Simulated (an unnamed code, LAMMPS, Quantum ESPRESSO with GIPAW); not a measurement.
# Si8Li6O19: from melt to NMR spectrum

Aim: build a small model, relax it by DFT, and compute the NMR parameters of every atom, sorted by its surroundings. The system is a silicate glass of 33 atoms, Si8Li6O19.

### Step 1. Making the glass

A disordered network takes many picoseconds of dynamics to form, which is cheap only with a classical potential.

8 SiO2 and 3 Li2O are placed at random in a cube, melted at 4000 K and cooled at 100 K/ps under a pair potential with partial charges, then annealed from 600 K and put through a short minimisation. The parameters are a working set for making starting structures, not a validated force field for this composition.

File glass.data:

```
glass

33 atoms
3 atom types

0 7.4889 xlo xhi
0 7.4889 ylo yhi
0 7.4889 zlo zhi

Masses

1 28.085 # Si
2 6.940 # Li
3 15.999 # O

Atoms # charge

1 1 2.4000 2.4536 3.1369 0.1132
2 1 2.4000 5.2510 3.6770 5.9781
3 1 2.4000 1.8504 6.0863 3.3474
4 1 2.4000 6.8208 1.5900 0.6655
5 1 2.4000 7.2052 4.8524 5.6304
6 1 2.4000 1.7787 5.6271 1.3090
7 1 2.4000 3.5310 2.4975 2.9003
8 1 2.4000 0.6538 2.9462 4.5520
9 2 0.6000 5.1155 1.4076 1.0970
10 2 0.6000 6.4039 6.7707 4.7243
11 2 0.6000 7.3752 0.7817 3.5851
12 2 0.6000 6.7692 0.7556 6.3818
13 2 0.6000 2.2213 4.9052 5.0708
14 2 0.6000 4.4729 0.0837 3.4508
15 3 -1.2000 2.9998 4.2050 2.7393
16 3 -1.2000 0.1840 6.7885 6.8289
17 3 -1.2000 5.9373 3.1466 0.7729
18 3 -1.2000 4.4005 1.0142 5.8792
19 3 -1.2000 6.5689 5.6287 1.1761
20 3 -1.2000 2.0836 7.3570 1.9264
21 3 -1.2000 4.4068 4.9115 4.3949
22 3 -1.2000 4.7536 4.3919 2.4161
23 3 -1.2000 2.4552 0.8707 5.8894
24 3 -1.2000 5.1746 5.7774 7.0581
[... 6 lines left out ...]
31 3 -1.2000 6.8405 2.6021 5.8901
32 3 -1.2000 2.0200 1.0830 3.2716
33 3 -1.2000 5.8627 1.1505 4.7505
```

File in.glass:

```
units metal
atom_style charge
boundary p p p
read_data glass.data
pair_style hybrid/overlay coul/dsf 0.25 8.0 pedone 5.5
pair_coeff * * coul/dsf
pair_coeff 1 1 pedone 0 1 1 20 # Si-Si
pair_coeff 1 2 pedone 0 1 1 20 # Si-Li
pair_coeff 1 3 pedone 0.340554 2.0067 2.1 1 # Si-O
pair_coeff 2 2 pedone 0 1 1 20 # Li-Li
pair_coeff 2 3 pedone 0.001114 3.429506 2.68136 1 # Li-O
pair_coeff 3 3 pedone 0.042395 1.379316 3.618701 22 # O-O
neigh_modify every 1 delay 0 check yes one 4000
minimize 1e-6 1e-6 300 3000
reset_timestep 0
timestep 0.001
velocity all create 4000 328 mom yes rot yes
thermo_style custom step temp pe press vol density
thermo 5000
fix 1 all nvt temp 4000 4000 0.1
run 20000
unfix 1
timestep 0.002
thermo 1541
dump 1 all custom 3700 quench.dump id type xs ys zs
dump_modify 1 sort id
fix 2 all nvt temp 4000 300 0.1
run 18500
unfix 2
undump 1
thermo 2500
fix 3 all npt temp 600 300 0.1 iso 1.0 1.0 1.0
run 15000
unfix 3
fix 4 all box/relax iso 0.0
minimize 1e-10 1e-8 2000 20000
write_dump all custom final.dump id type xs ys zs modify sort id
```

Run with:

```console
> lmp -in in.glass -log none -nocite
```

Numbers of over 12 decimals in the logs are rounded to 6 here.

Log:

```text
LAMMPS
  orthogonal box = (0 0 0) to (7.4889 7.4889 7.4889)
  33 atoms
   Step          Temp          E_pair         E_mol          TotEng         Press
         0   0             -238.5094       0             -238.5094       160943.07
       102   0             -462.13617      0             -462.13617     -4639.8307
102 steps with 33 atoms
Minimization stats:
  Stopping criterion = linesearch alpha is zero
  Energy initial, next-to-last, final =
     -238.509400548269  -462.136171944791  -462.136171944791
   Step          Temp          PotEng         Press          Volume        Density
         0   4000          -462.13617      37436.67       420.00465      2.2547536
      5000   4673.0382     -442.73413      80297.033      420.00465      2.2547536
     10000   4050.2444     -444.70314      19713.827      420.00465      2.2547536
     15000   4277.1883     -442.61775      20316.692      420.00465      2.2547536
     20000   4859.0118     -439.63531      51504.528      420.00465      2.2547536
20000 steps with 33 atoms
   Step          Temp          PotEng         Press          Volume        Density
     20000   4859.0118     -439.63531      51504.528      420.00465      2.2547536
     20033   3873.3696     -437.17456      1312.9192      420.00465      2.2547536
     21574   3781.2482     -446.53951      30873.287      420.00465      2.2547536
     23115   5089.9011     -445.09968     -23703.59       420.00465      2.2547536
     24656   2888.3043     -445.26767      17524.519      420.00465      2.2547536
     26197   2945.0179     -445.74845      3484.4444      420.00465      2.2547536
     27738   2328.5469     -453.10037      16203.794      420.00465      2.2547536
     29279   2653.5937     -450.53395      24675.728      420.00465      2.2547536
     30820   2135.9558     -456.15854     -3476.0213      420.00465      2.2547536
     32361   1229.377      -456.03555      1275.5379      420.00465      2.2547536
     33902   1356.905      -458.39703     -12587.44       420.00465      2.2547536
     35443   879.83157     -459.39367     -17715.88       420.00465      2.2547536
     36984   792.90411     -460.40888      478.34758      420.00465      2.2547536
     38500   328.2079      -462.16641     -6257.5372      420.00465      2.2547536
18500 steps with 33 atoms
   Step          Temp          PotEng         Press          Volume        Density
     38500   328.2079      -462.16641     -6257.5372      420.00465      2.2547536
     40000   490.91374     -460.10161      321.66871      405.32752      2.3363995
     42500   493.53279     -461.57202     -10991.867      403.51026      2.3469217
     45000   486.16085     -461.57779     -18884.264      411.53815      2.3011403
     47500   349.1767      -462.14957      4879.2363      409.3012       2.3137166
     50000   386.40416     -461.77244     -7999.9142      399.56699      2.3700832
     52500   354.45128     -462.43184      18549.207      398.79293      2.3746836
     53500   406.30051     -462.38513      13454.952      401.71814      2.3573917
15000 steps with 33 atoms
WARNING: Energy due to 1 extra global DOFs will be included in minimizer energies
   Step          Temp          PotEng         Press          Volume        Density
     53500   406.30051     -462.38513      13454.952      401.71814      2.3573917
     53594   406.30051     -463.56169      4576.3202      398.86276      2.3742678
94 steps with 33 atoms
Minimization stats:
  Stopping criterion = energy tolerance
  Energy initial, next-to-last, final =
     -462.385126031502  -463.561685898917   -463.56168594247
```

### Step 2. Relaxation by DFT

NMR parameters follow bond lengths and angles closely, so the start is relaxed by DFT first. Cell and atoms are free.

This step: DFT, PBE, plane waves, PAW, scalar-relativistic, relaxation; PAW set soft_1 (unnamed code).

File input.yaml:

```yaml
crystal:
  lattice:
    - [7.3610736574, 0.0, 0.0]
    - [0.0, 7.3610736574, 0.0]
    - [0.0, 0.0, 7.3610736574]
  atoms:
    - { symbol: Si, position: [0.43547, 0.614319, 0.4531] }
    - { symbol: Si, position: [0.086745, 0.220547, 0.501996] }
    - { symbol: Si, position: [0.629597, 0.550842, 0.980231] }
    - { symbol: Si, position: [0.801569, 0.505954, 0.610004] }
    - { symbol: Si, position: [0.1233, 0.985904, 0.990294] }
    - { symbol: Si, position: [0.390796, 0.258772, 0.789145] }
    - { symbol: Si, position: [0.087252, 0.798548, 0.607116] }
    - { symbol: Si, position: [0.842484, 0.22362, 0.178417] }
    - { symbol: Li, position: [0.716441, 0.952983, 0.889398] }
    - { symbol: Li, position: [0.242538, 0.622744, 0.079893] }
    - { symbol: Li, position: [0.479315, 0.920895, 0.220068] }
    - { symbol: Li, position: [0.492349, 0.28899, 0.323418] }
    - { symbol: Li, position: [0.629515, 0.030974, 0.537185] }
    - { symbol: Li, position: [0.752082, 0.817928, 0.289152] }
    - { symbol: O, position: [0.081847, 0.847155, 0.824375] }
    - { symbol: O, position: [0.259297, 0.671872, 0.574247] }
    - { symbol: O, position: [0.762546, 0.567024, 0.810358] }
    - { symbol: O, position: [0.075367, 0.002049, 0.522467] }
    - { symbol: O, position: [0.92242, 0.076953, 0.033247] }
    - { symbol: O, position: [0.607198, 0.477214, 0.517719] }
    - { symbol: O, position: [0.248685, 0.148946, 0.915458] }
    - { symbol: O, position: [0.022864, 0.273093, 0.297731] }
    - { symbol: O, position: [0.543867, 0.799104, 0.453159] }
    - { symbol: O, position: [0.278573, 0.275869, 0.592551] }
    - { symbol: O, position: [0.919291, 0.676544, 0.527506] }
    - { symbol: O, position: [0.61542, 0.748546, 0.058528] }
    - { symbol: O, position: [0.217149, 0.886837, 0.150744] }
    - { symbol: O, position: [0.560772, 0.132422, 0.766806] }
    - { symbol: O, position: [0.698071, 0.115841, 0.295808] }
    - { symbol: O, position: [0.734876, 0.399046, 0.104834] }
    - { symbol: O, position: [0.928101, 0.328972, 0.611255] }
    - { symbol: O, position: [0.448002, 0.448177, 0.88958] }
    - { symbol: O, position: [0.372915, 0.515969, 0.276608] }
  symmetry: { detect: false }
kpoints:
  mp_grid: { grid: [2, 2, 2] }
scf:
  occupations: { method: fermi_dirac, width: 0.05 }
hamiltonian:
  xc: pbe
  pseudopotentials: { kind: paw, paw: { folder: soft_1 } }
output:
  forces: true
  stress: true
relax:
  f_tol: 0.04
  max_steps: 160
  escape_saddle: false
  cell: { stress_tol: 0.4, fix: [] }
```

Run with:

```console
> dft run input.yaml --threads 4 --pin off --max-ram 14336MiB --backend cpu --events-out ev --progress --plain --runs-dir out
```

Log:

```text
Engine: dft, x86_64-unknown-linux-gnu
Pseudopotentials: kind: paw
Pseudopotential: Si, paw, valence charge 4, recommended cutoff 420 eV (normal), soft_1/Si.paw
Pseudopotential: Li, paw, valence charge 3, recommended cutoff 420 eV (normal), soft_1/Li.paw
Pseudopotential: O, paw, valence charge 6, recommended cutoff 420 eV (normal), soft_1/O.paw
Functional definition: PBE
  parameter kappa = 0.804
  parameter beta = 0.066725
  exchange = pbe_x(kappa = kappa, mu = beta*pi^2/3)
  correlation = pbe_c(beta = beta)
Crystal: 33 atoms, lattice volume = 398.863 Å³
Basis set: ecut = 420 eV, 7809 PW (Γ), exchange–correlation on 100×100×100 points (8 copies of the dense FFT grid, shifted against one another)
Bands: 115, of which v1, the nominal top of the filled ones, is band 82 counted from 1 (81 counted from 0)
Symmetry: 1 space group operations
k-points: 8
Non-local potential: Si, projectors of the file, l = 0: 2, l = 1: 2, l = 2: 1
Non-local potential: Li, projectors of the file, l = 0: 3, l = 1: 2, l = 2: 1
Non-local potential: O, projectors of the file, l = 0: 2, l = 1: 2, l = 2: 1
PAW form: soft (Blöchl's): semilocal exchange-correlation on the pseudo side does not see the compensation charge
PAW one-centre angular grid: Si, 110 points (default); XC on 64 Gauss nodes
PAW one-centre angular grid: Li, 110 points (default); XC on 96 Gauss nodes
PAW one-centre angular grid: O, 110 points (default); XC on 64 Gauss nodes
Initial density: superposition of atomic densities (chi_scale 0.1, normalization cell, long waves kept (reshape's long-wave potential 0.41 eV rms))
Initial wavefunctions: pseudopotential atomic-orbital guess
Functional: x = pbe(κ = 0.804, μ = 0.219515), c = pbe(β = 0.066725)
SCF iter   1: F=—  HF=-17149.548890 eV  |F-HF|=—  |Δ(HF+E_count)|=         —  Δρ=1.22e-1  dr2=6.27e1  ethr=3.10e-3  ⟨swp⟩=6.0  Hψ=4102  notcnv=0  defer=77
preconditioner: auto → Resta (q_TF=auto, 2.353 Å⁻¹)  ε∞=2.8  [insulator: Δε(μ)=5.200 eV  Ē_g=17.026 eV  σ=0.050 eV  W_gap=1.00  n_scr=80 (ndim 8)  ℏωp=22.9 eV  f_vac=0.020  D(μ)=0.00/eV (n_scr^D=0)  ε∞_Penn≈2.8]
SCF iter   2: F=—  HF=-17132.424743 eV  |F-HF|=—  |Δ(HF+E_count)|=    1.71e1  Δρ=4.41e-2  dr2=6.31e0  ethr=3.10e-3  ⟨swp⟩=3.8  Hψ=2153  notcnv=0  defer=223
SCF iter   3: F=—  HF=-17131.206806 eV  |F-HF|=—  |Δ(HF+E_count)|=    1.22e0  Δρ=2.03e-2  dr2=2.01e0  ethr=3.10e-3  ⟨swp⟩=2.5  Hψ=1113  notcnv=0  defer=222
SCF iter   4: F=—  HF=-17130.863396 eV  |F-HF|=—  |Δ(HF+E_count)|=   3.43e-1  Δρ=7.10e-3  dr2=1.61e-1  ethr=1.22e-3  ⟨swp⟩=4.0  Hψ=1149  notcnv=0  defer=222
SCF iter   5: F=—  HF=-17130.849549 eV  |F-HF|=—  |Δ(HF+E_count)|=   1.38e-2  Δρ=2.33e-3  dr2=1.93e-2  ethr=9.80e-5  ⟨swp⟩=2.0  Hψ=1594  notcnv=0  defer=222
SCF iter   6: F=—  HF=-17130.863340 eV  |F-HF|=—  |Δ(HF+E_count)|=   1.38e-2  Δρ=7.42e-4  dr2=2.27e-3  ethr=1.17e-5  ⟨swp⟩=2.1  Hψ=1225  notcnv=0  defer=222
SCF iter   7: F=—  HF=-17130.864893 eV  |F-HF|=—  |Δ(HF+E_count)|=   1.55e-3  Δρ=3.94e-4  dr2=5.35e-4  ethr=1.39e-6  ⟨swp⟩=2.0  Hψ=1276  notcnv=0  defer=222
SCF iter   8: F=—  HF=-17130.865039 eV  |F-HF|=—  |Δ(HF+E_count)|=   1.46e-4  Δρ=7.40e-5  dr2=2.55e-5  ethr=3.26e-7  ⟨swp⟩=2.0  Hψ=1204  notcnv=0  defer=222
SCF iter   9: F=—  HF=-17130.864383 eV  |F-HF|=—  |Δ(HF+E_count)|=   6.56e-4  Δρ=5.12e-5  dr2=7.86e-6  ethr=1.56e-8  ⟨swp⟩=2.0  Hψ=1523  notcnv=0  defer=222
SCF iter  10: F=—  HF=-17130.864382 eV  |F-HF|=—  |Δ(HF+E_count)|=   1.63e-7  Δρ=1.13e-5  dr2=4.87e-7  ethr=4.80e-9  ⟨swp⟩=2.1  Hψ=1311  notcnv=0  defer=222
SCF iter  11: F=—  HF=-17130.864383 eV  |F-HF|=—  |Δ(HF+E_count)|=   5.48e-7  Δρ=6.41e-6  dr2=1.34e-7  ethr=6.10e-11  ⟨swp⟩=5.0  Hψ=3285  notcnv=0
SCF iter  12: F=-17130.864383 eV  HF=-17130.864383 eV  |F-HF|=7.32e-9  |Δ(HF+E_count)|=   2.69e-8  Δρ=2.24e-6  dr2=1.54e-8  ethr=6.10e-11  ⟨swp⟩=4.8  Hψ=2772  notcnv=0
[...]
Harris-Foulkes:  -17134.438456 eV  (|F-HF|=9.40e-9)
Internal energy: -17134.438456 eV  (E = F + TS)
E sigma→0 (E₀):  -17134.438456 eV
Fermi energy:    4.832659 eV
--- Per-component energies (eV) ---
  E_band       = -1169.067050
  E_kinetic    = 3713.068557
  E_local      = -10480.600881  (includes V_loc(G=0)·N_el)
  E_nonlocal   = 1051.233356
  E_hartree    = 3858.612855
  E_xc         = -1881.915260
  E_vxc        = -2208.541106  (∫ρ·V_xc dr)
  E_paw        = -7344.724990  (= ΣΔE_a)
  E_vpaw       = -961.469949  (= ΣTr[D̂ρ^β])
  E_aug_tail   = 0.016989  (compensation charges beyond the density's cutoff)
  E_ewald      = -6050.129083
  E_smearing   = -0.000000  (= −TS)
  E_closure    = -0.000000  (closes the sum)
  Σ components = -17134.438456   (vs F -17134.438456, Δ=0.00e0)
--- Forces (eV/Å), atoms counted from 1 ---
  atom   1  Si     0.00449223     0.00106859    -0.00049896
  atom   2  Si     0.00358044     0.00267027    -0.00046578
  atom   3  Si     0.00099837    -0.00268187    -0.00230321
  atom   4  Si    -0.00004659     0.00110846    -0.00243757
  atom   5  Si    -0.00155671     0.00292831     0.00001218
  atom   6  Si     0.00339310    -0.00690018    -0.00396909
  atom   7  Si     0.00004494    -0.00338105     0.00113868
  atom   8  Si    -0.00149559    -0.00171491     0.00318110
  atom   9  Li     0.00076671     0.00355955    -0.00139886
  atom  10  Li     0.00034301    -0.00205963     0.00124391
  atom  11  Li     0.00220244     0.00415468     0.00571678
  atom  12  Li     0.00114461    -0.00062957     0.00046271
  atom  13  Li    -0.00103630     0.00130681     0.00396320
  atom  14  Li    -0.00252297    -0.00062959     0.00097769
[...]
atom  29  O     -0.00110443    -0.00020046     0.00181782
  atom  30  O     -0.00110950     0.00462094    -0.00143579
  atom  31  O      0.00067145    -0.00127900    -0.00195729
  atom  32  O      0.00009287     0.00345551     0.00294996
  atom  33  O     -0.00219351    -0.00002755    -0.00463672
  max |Σ_I F_I| component: 1.42e-5 eV/Å
--- Stress (GPa, compression-positive) ---
        0.003674       0.032054      -0.100160
        0.032073       0.011162      -0.095992
       -0.100177      -0.096058       0.161465
  P = ⅓ Tr σ = 0.0588 GPa (0.588 kbar)
--- Relaxed structure (36 steps of the walk, 29 accepted, 2 SCFs on fresh bases) ---
  F+E_penalty+E_count = -17134.43845564 eV   max|allowed force component| = 6.900e-3 eV/Å   (the final SCF, on the basis selected at the relaxed cell)
  cell:  # Å, volume = 414.0821 Å³
    - [7.083248, -0.019075, -0.656242]
    - [-0.019075, 7.223479, -0.635516]
    - [-0.656242, -0.635516, 8.210045]
  atoms:
    - { symbol: Si, position: [0.444014, 0.652932, 0.435790] }
    - { symbol: Si, position: [0.033642, 0.176936, 0.515174] }
    - { symbol: Si, position: [0.687954, 0.550656, 0.982363] }
    - { symbol: Si, position: [0.788857, 0.486709, 0.630550] }
    - { symbol: Si, position: [0.133840, 1.010643, 0.979002] }
    - { symbol: Si, position: [0.381855, 0.238371, 0.816085] }
    - { symbol: Si, position: [0.087950, 0.788250, 0.603567] }
    - { symbol: Si, position: [0.845747, 0.230259, 0.171617] }
    - { symbol: Li, position: [0.655186, 0.963368, 0.961475] }
    - { symbol: Li, position: [0.303610, 0.645741, 0.071465] }
    - { symbol: Li, position: [0.508904, 0.930769, 0.220195] }
    - { symbol: Li, position: [0.418632, 0.300501, 0.189164] }
    - { symbol: Li, position: [0.640784, 0.039793, 0.593919] }
    - { symbol: Li, position: [0.787163, 0.757644, 0.311080] }
    - { symbol: O, position: [0.084209, 0.879731, 0.793929] }
    - { symbol: O, position: [0.291982, 0.721846, 0.565401] }
    - { symbol: O, position: [0.809933, 0.555133, 0.830082] }
    - { symbol: O, position: [0.00223617, -0.054030, 0.485388] }
    - { symbol: O, position: [0.924659, 0.085028, 0.021804] }
    - { symbol: O, position: [0.574045, 0.497675, 0.535176] }
    - { symbol: O, position: [0.251539, 0.201355, 0.957614] }
    - { symbol: O, position: [0.019477, 0.243574, 0.335281] }
    - { symbol: O, position: [0.579099, 0.830712, 0.427457] }
    - { symbol: O, position: [0.231006, 0.248832, 0.639713] }
    - { symbol: O, position: [0.932032, 0.612620, 0.551832] }
    - { symbol: O, position: [0.657430, 0.755041, 0.078133] }
    - { symbol: O, position: [0.255003, 0.902145, 0.110131] }
    - { symbol: O, position: [0.540401, 0.088678, 0.786968] }
    - { symbol: O, position: [0.643492, 0.150637, 0.192649] }
    - { symbol: O, position: [0.820634, 0.439762, 0.118903] }
    - { symbol: O, position: [0.849461, 0.263519, 0.598562] }
    - { symbol: O, position: [0.473594, 0.450465, 0.902887] }
    - { symbol: O, position: [0.348345, 0.539359, 0.259044] }
[key lines of the parts left out:]
SCF converged after 5 iterations
Free energy (F): -17134.438456 eV
```

Run time: 2.5 min. Hardware: 4 threads of Intel Xeon Platinum 8375C at 2.90GHz (Ice Lake), shared host; peak memory 1.4 GiB; 9.4 min of CPU time.

The steps of the relaxation (22 of 38):

| step | energy less that of the first step (eV) | largest force component (eV/Å) | pressure (GPa) | volume (Å³) |
| --- | --- | --- | --- | --- |
| 1 | 0.0000 | 2.5455 | 5.72 | 398.86 |
| 3 | -2.4419 | 0.6697 | -0.38 | 411.68 |
| 5 | -2.7200 | 0.7870 | -0.28 | 408.74 |
| 6 | -2.7890 | 0.2948 | 0.00 | 407.33 |
| 8 | -2.8856 | 0.2319 | -0.15 | 407.79 |
| 10 | -2.9569 | 0.2533 | 0.36 | 404.98 |
| 12 | -2.9699 | 0.2168 | -0.42 | 406.23 |
| 13 | -2.9907 | 0.1477 | -0.08 | 405.83 |
| 15 | -3.0498 | 0.1481 | -0.11 | 404.41 |
| 17 | -3.0670 | 0.0677 | -0.07 | 404.63 |
| 19 | -3.0830 | 0.1305 | 0.05 | 404.64 |
| 20 | -3.0852 | 0.0945 | 0.01 | 405.20 |
| 22 | -3.0878 | 0.0624 | 0.03 | 404.81 |
| 24 | -3.0894 | 0.0724 | -0.05 | 405.02 |
| 26* | -3.4269 | 0.0305 | 1.01 | 404.75 |
| 27 | -3.4845 | 0.0464 | 0.66 | 406.90 |
| 29 | -3.5291 | 0.1709 | -0.14 | 414.48 |
| 31 | -3.5377 | 0.0914 | -0.04 | 414.10 |
| 33 | -3.5399 | 0.0410 | 0.03 | 414.00 |
| 34 | -3.5386 | 0.0393 | -0.04 | 414.17 |
| 36 | -3.5401 | 0.0495 | 0.01 | 413.88 |
| 38* | -3.5741 | 0.0069 | 0.06 | 414.08 |

Relaxation steps marked * repeat the geometry before them on a plane-wave basis chosen anew for their cell, so energy and pressure can jump there. Other such steps can lie between the rows shown. Relaxation steps 16, 22, 24, 30, 32, 34, 36 were tried and not accepted.

| cell as run | before | after | change |
| --- | --- | --- | --- |
| a (Å) | 7.361 | 7.114 | -3.4 % |
| b (Å) | 7.361 | 7.251 | -1.5 % |
| c (Å) | 7.361 | 8.261 | +12.2 % |
| α (°) | 90.00 | 99.41 | +10.5 % |
| β (°) | 90.00 | 99.82 | +10.9 % |
| γ (°) | 90.00 | 89.84 | -0.2 % |
| volume (Å³/atom) | 12.09 | 12.55 | +3.8 % |

The atoms that moved most (Å, as changes of fractional coordinates times the final cell):

| atom | dx | dy | dz | length |
| --- | --- | --- | --- | --- |
| Li12 | -0.434 | 0.170 | -1.061 | 1.159 |
| O29 | -0.320 | 0.318 | -0.833 | 0.947 |
| Li9 | -0.481 | 0.030 | 0.625 | 0.790 |
| O31 | -0.547 | -0.463 | -0.011 | 0.717 |
| O30 | 0.597 | 0.284 | 0.033 | 0.662 |
| O18 | -0.493 | -0.380 | -0.221 | 0.660 |
| O24 | -0.367 | -0.224 | 0.436 | 0.612 |
| Li14 | 0.235 | -0.450 | 0.195 | 0.544 |

Final coordinates:

```
Si Li O
1.0
     7.08325   -0.01908   -0.65624
    -0.01908    7.22348   -0.63552
    -0.65624   -0.63552    8.21004
Si Li O
8 6 19
Cartesian
  2.8466 4.4310 2.8715
  -0.1032 0.9500 4.0951
  4.2178 3.3402 7.2638
  5.1646 3.1000 4.3499
  0.2863 6.6756 7.3075
  2.1647 1.1959 6.2980
  0.2118 5.3087 4.3966
  5.8736 1.5381 0.7076
  3.9915 6.3353 6.8516
  2.0913 4.6133 -0.0229
  3.4424 6.5737 0.8823
  2.8354 2.0425 1.0873
  4.1483 -0.1022 4.4303
  5.3571 5.2601 1.5559
  0.0587 5.8486 5.9038
  1.6834 4.8493 3.9916
  5.1816 3.4670 5.9307
  -0.3017 -0.6988 4.0179
  6.5337 0.5827 -0.4818
  3.7054 3.2439 3.7008
  1.1494 0.8411 7.5690
  -0.0867 1.5460 2.5851
  3.8055 5.7179 2.6015
  1.2117 1.3865 4.9423
  6.2280 4.0568 3.5296
  4.5911 5.3918 -0.2698
  1.7168 6.4418 0.1635
  3.3097 0.1301 6.0501
  4.4287 0.9534 1.0636
  5.7263 3.0854 0.1582
  5.6191 1.5069 4.1893
  2.7535 2.6711 6.8157
  2.2871 3.7248 1.5554
```

(Part 1 of 3 ends here.)

[Banner, clock, file and message-heading lines were taken out of the pw.x and gipaw.x logs.]

[Logs are printed without paths, hosts, clocks, repeated set-up lines and the standing remarks that a program may print on its own settings, such as how far it seeks lower states.]

[Hosts, paths, dates, database ids (printed as entryN), source tags and the programs' standing remarks are cut or masked in the printed files.]

[Where a shifted k mesh is named, it is that of the shielding runs; field gradients and relaxations by the unnamed code can have run on the unshifted mesh.]

[This study's Quantum ESPRESSO runs used a patched development version (8.0dev).]
